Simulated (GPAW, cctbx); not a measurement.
## MnS: deformation density and structure factors from DFT

Aim: compute the bonding part of the density of MnS, find which reflections carry it, and see how it biases an ordinary refinement.

The structure was built from the wurtzite structure type, with a starting volume within about 10 % of a database entry's, and then relaxed; it need not be the stable form. All numbers below are calculated.

## 1. Find the equilibrium geometry

The density hangs on the geometry, so cell and atoms are relaxed first, with the symmetry held. The cutoff is set higher than for the density because stress converges slowly with plane waves.

Settings: GPAW 26.7.0, PBE, 570 eV, 4×4×3 k-points (along the axes of the calculation cell), Fermi–Dirac width 0.05 eV, spin-polarised, BFGS to 0.03 eV/Å.

```text
cell
1.0
     3.782657064    0.000000000    0.000000000
    -1.891328532    3.275877111    0.000000000
     0.000000000    0.000000000    6.167521823
Mn S
2 2
Direct
0.333333333 0.666666667 0.000000000
0.666666667 0.333333333 0.500000000
0.333333333 0.666666667 0.377000000
0.666666667 0.333333333 0.877000000
```

```console
$ OMP_NUM_THREADS=1 mpirun -n 4 gpaw python run.py > gpaw.log
```

```text
BFGS:    0      -29.000838        1.078418
BFGS:    1      -29.049958        1.064980
BFGS:    2      -29.362670        0.364032
BFGS:    3      -29.387801        0.129290
...
BFGS:   10      -29.391445        0.066287
BFGS:   11      -29.391975        0.047288
BFGS:   12      -29.392168        0.021842
cell  4.0135 4.0135 6.4634  90.00 90.00 120.00
volume 90.166 A^3, largest force 0.005 eV/A, largest stress 0.16 GPa
```

The cell moved far, while the k-mesh and basis were chosen for the start, so the final shape may be somewhat biased.

After 12 steps the volume has changed by +18.0 % and the energy by -0.391 eV; the largest stress left is 0.16 GPa. It took 2.1 min on 4 cores of Arm Neoverse V1 (shared host), peak memory 1.1 GiB.

Relaxed structure: P6_3mc (no. 186), a = 4.0135 Å, b = 4.0135 Å, c = 6.4634 Å, α = 90.00°, β = 90.00°, γ = 120.00°.

```
atom  mult.    x    y       z
 Mn1      2  1/3  2/3  0.9988
  S1      2  1/3  2/3  0.3781
```

## 2. The all-electron density

X-rays see the whole electron density, so the PAW density is rebuilt with its core regions. Subtracting spherical free atoms from the same code cancels the cores and leaves the deformation density Δρ, the part due to bonding.

Settings: PBE, 450 eV, 6×6×3 k-points (along the axes of the calculation cell), Fermi–Dirac width 0.05 eV, spin-polarised; primitive cell of 4 atoms.

```console
$ OMP_NUM_THREADS=1 mpirun -n 4 gpaw python run.py > gpaw.log
```

```text
|iter:   1|       0s |  -29.393412 | +0.16 |       |  +8.0077|
|iter:   2|       1s |  -29.365676 | -1.75 | -0.99 |  +8.0952|
|iter:   3|       1s |  -29.318308 | -1.77 | -1.02 |  +9.2798|
...
|iter:   8|       6s |  -29.386674c| -6.45 | -3.58 |  +9.9486|
|iter:   9|       7s |  -29.386675c| -7.33 | -4.03c|  +9.9485|
|iter:  10|       7s |  -29.386675c| -8.15c| -4.89c|  +9.9485|
```

```text
grid (40, 40, 64)  electrons 82.000  moved by bonding 0.952 e
deformation density beyond 0.5 A of the nuclei: max 0.134, min -0.064 e/A^3
atom        x       y       z   Voronoi charge  moment
Mn1    0.3333  0.6667  0.9988      0.240       4.27
Mn2    0.6667  0.3333  0.4988      0.240       4.27
S 3    0.3333  0.6667  0.3781     -0.240       0.10
S 4    0.6667  0.3333  0.8781     -0.240       0.10
mean inner potential of superposed free atoms 13.104 V
total magnetic moment 9.948 muB
```

Deformation density in a plane through the shortest contact of the Mn atom at the origin, in 0.01 e/Å³ (clipped at ±99); x from -1.6 to 4.0 Å, y from 2.4 down to -2.4 Å:

```text
 10   .   .   .  -2   0   0  -1  -1  -1  -1  -1  -1  -1  -1  -1
  8  -2   .  -1   0   1   0  -1  -1  -1  -1  -1  -1  -1  -1  -1
  4   3   7  10   7   2  -1  -1  -1  -1  -1   0  -1  -1  -1  -1
  2   4   8   9   5   0  -2  -2   0   0   0   1   2   1  -1  -1
  0   0   1   1   0  -4  -4  -1   2   1  -1   0   3   2   0  -1
 -2  -3  -3   5   .   2  -2   2   7   5  -5   .  -1   1   0  -1
 -2  -4  -3  12   .   .   4   4  11   8   .   .  -6  -1   0  -1
 -2  -3  -4   1   .  11  -1   2   7   6  -3   .   2   2   1  -1
 -2  -2  -3  -5  -3  -3  -3  -1   3   3   4  10  11   5   1  -1
 -1  -1  -2  -3  -3  -4  -3  -2   0   1   4   7   7   2  -2  -3
 -1  -1  -1  -2  -2  -2  -2  -2  -1  -1  -1   0   0   2  -4  -4
 -2  -1  -1  -1  -1  -1  -1  -1  -2  -2  -3  -2  10   .   4  -1
 -2  -2  -1  -1  -1  -1  -1  -1  -2  -3  -4   0   .   .   .   1
```

Atoms in or within 0.15 Å of the plane: Mn (0.0, 0.0), Mn (3.3, -2.3), S (-0.8, 2.3), S (2.4, 0.0) Å. Dots mark points within about 0.45 Å of a nucleus; large values next to them are atomic features.

S gains most (-0.24 e) and Mn loses most (+0.24 e), as electronegativity suggests. Such charges fall far short of formal ones, since overlapping free atoms already put density on their neighbours. Along the shortest contact from the Mn atom at the map's origin, Mn–S at 2.44 Å, Δρ is +0.08 e/Å³ at the midpoint and highest, +0.12, 1.58 Å from Mn (points within 0.5 Å of a nucleus left out): the build-up leans to one atom, as in a polar bond or on the flank of an anion. Point values carry grid noise of about 0.01 e/Å³. The cell's moment is 9.95 μB; the largest inside an atomic sphere is 4.27 μB. The run needed 10 iterations, 13 s.

## 3. From the density to structure factors

The Fourier components of Δρ, added to those of the free atoms, give the static X-ray structure factors; the Mott–Bethe relation turns them into the Fourier components V of the potential that fast electrons feel.

```text
static structure factors of the conventional cell: F in electrons, V (Mott-Bethe) in volts
   h  k  l      d  |F| table  |F| free   |F| DFT   change   |V| free  |V| DFT  change %
   1  0  0  3.4758    33.760    33.761    34.087    0.326     4.446    4.246     -4.5
   0  0  2  3.2317    49.258    49.228    49.607    0.379     6.194    5.977     -3.5
   1  0  1  3.0612    24.557    24.499    24.558    0.059     2.714    2.656     -2.1
   1  0  2  2.3667    22.056    21.988    22.097    0.109     2.415    2.385     -1.3
   1  1  0  2.0067    54.679    54.528    54.616    0.088     5.624    5.606     -0.3
   1  0  3  1.8312    41.378    41.263    41.264    0.001     4.012    4.013      0.0
   2  0  0  1.7379    25.411    25.350    25.172   -0.178     2.403    2.430      1.1
   1  1  2  1.7048    37.726    37.615    37.573   -0.043     3.444    3.453      0.3
   2  0  1  1.6783    19.362    19.258    19.482    0.224     1.570    1.544     -1.7
   0  0  4  1.6158    13.487    13.343    13.720    0.377     0.694    0.640     -7.7
   2  0  2  1.5306    17.736    17.698    17.573   -0.125     1.518    1.535      1.1
   1  0  4  1.4653     6.236     6.190     6.316    0.126     0.337    0.323     -4.2
   2  0  3  1.3527    34.776    34.736    34.798    0.062     2.794    2.789     -0.2
   2  1  0  1.3137    21.570    21.549    21.640    0.091     1.707    1.699     -0.5
```

The largest X-ray change is +0.38 e on 002, 0.8 % of |F|. For electrons V goes as (Z − F)/g², so a change of F counts against Z − F, which is small at low angle and wherever the atoms' terms cancel: |V| of 004 moves by -7.7 % (0.69 to 0.64 V) against +2.8 % in |F|. The last three rows still change by up to 0.13 e; the table stops while the angles are still low. The tabulated Hartree–Fock atoms differ from the free DFT atoms by up to 0.15 e, so the choice of reference atom matters too.

## 4. The functional ladder

The same geometry is run with other functionals, to see whether the bonding signal is larger than the spread between approximations. Free atoms are LDA for LDA and PBE otherwise; meta-GGAs and hybrids keep PBE cores. Any other changed setting is in the row's label.

```
                 run  ΔF 002 (e)  ΔF 004 (e)  ΔF 100 (e)  q(S) (e)  moved (e)   time
                 PBE      +0.379      +0.377      +0.326    -0.240      0.952   13 s
                 LDA      +0.346      +0.355      +0.294    -0.204      0.874   12 s
              revPBE      +0.393      +0.397      +0.339    -0.257      1.006   13 s
              r2SCAN      +0.383      +0.450      +0.330    -0.290      1.068   40 s
          PBE 300 eV      +0.376      +0.379      +0.323    -0.239      0.944   13 s
          PBE 650 eV      +0.379      +0.377      +0.326    -0.239      0.955   25 s
           PBE 3×3×2      +0.377      +0.371      +0.330    -0.234      0.949  8.2 s
PBE 150 eV (unsound)      +0.349      +0.224      +0.311    -0.226      0.922  6.5 s
```

At the base's settings ΔF(002) spans +0.346 to +0.393 e, a spread of 12 % of the PBE value; over the three listed reflections the spread is at most 25 %, so the sign holds and the size hangs on the functional. The run marked unsound (cutoff far too low) misses ΔF(002) by 0.030 e. Times are from shared hosts.

## 5. Refining ordinary atoms against data with bonding

Routine crystallography fits spherical atoms. To see the bias, intensities are simulated from tabulated atoms plus the DFT change ΔF, so that bonding alone can misfit (3860 reflections of the full sphere, merged to the counts below, to 0.45 Å, 1 % proportional noise plus counting noise, assumed isotropic U as listed, Δρ smeared by the mean U) and refined with cctbx over different ranges.

```csv
range,data,R1,GooF,U Mn1 (true 0.0084),U S1 (true 0.0097),largest shift (Å),"Δρ max, min (e/Å³)"
all data,437,0.0048,1.12,0.0084,0.0097,0.0000,"0.15, -0.08"
"low resolution, d > 0.84",78,0.0039,1.39,0.0086,0.0100,0.0003,"0.06, -0.04"
"high order, d < 0.75",329,0.0054,1.01,0.0084,0.0096,0.0000,"0.09, -0.06"
"occupancies free, d > 0.7",130,0.0036,1.20,0.0086,0.0095,0.0001,"0.07, -0.05"
```

With all data GooF is 1.12, diluted by the many high-angle data; the misfit shows at low resolution; the top residual peak lies 0.47 Å from Mn and 1.99 Å from S. No U is off by more than 3 s.u. at low resolution. With Mn1 held at 1 and the scale free, the other occupancies refine to S1 0.990(0.003), on sites that are all full: they absorb part of the misfit, and only ratios to the fixed site mean anything.

## 6. Answer

Bonding moves 0.95 e in the primitive cell of MnS and changes the structure factors of the conventional cell in the table above by at most 0.38 e (002, 0.8 %), and among reflections above 2 % of the strongest by up to 2.8 % (004). The shortest bond, Mn–S, has Δρ = +0.08 e/Å³ at its midpoint, on a slope that rises towards one atom. At the base's settings ΔF(002) spans +0.346 to +0.393 e, a spread of 12 % of the PBE value; over the three listed reflections the spread is at most 25 %, so the sign holds and the size hangs on the functional. With all data GooF is 1.12, diluted by the many high-angle data. Limits: static density, frozen cores, no spin–orbit coupling; a ferromagnetic start is the only order tried, and the real ground state may be antiferromagnetic or insulating; no Hubbard U on Mn.

[Outputs are excerpts: Python notices, other lines and further rows are left out; steps that failed or that the build refused (PBEsol, TPSS) are not shown.]

[Logs are printed without paths, hosts, clocks, repeated set-up lines and the standing remarks that a program may print on its own settings, such as how far it seeks lower states.]
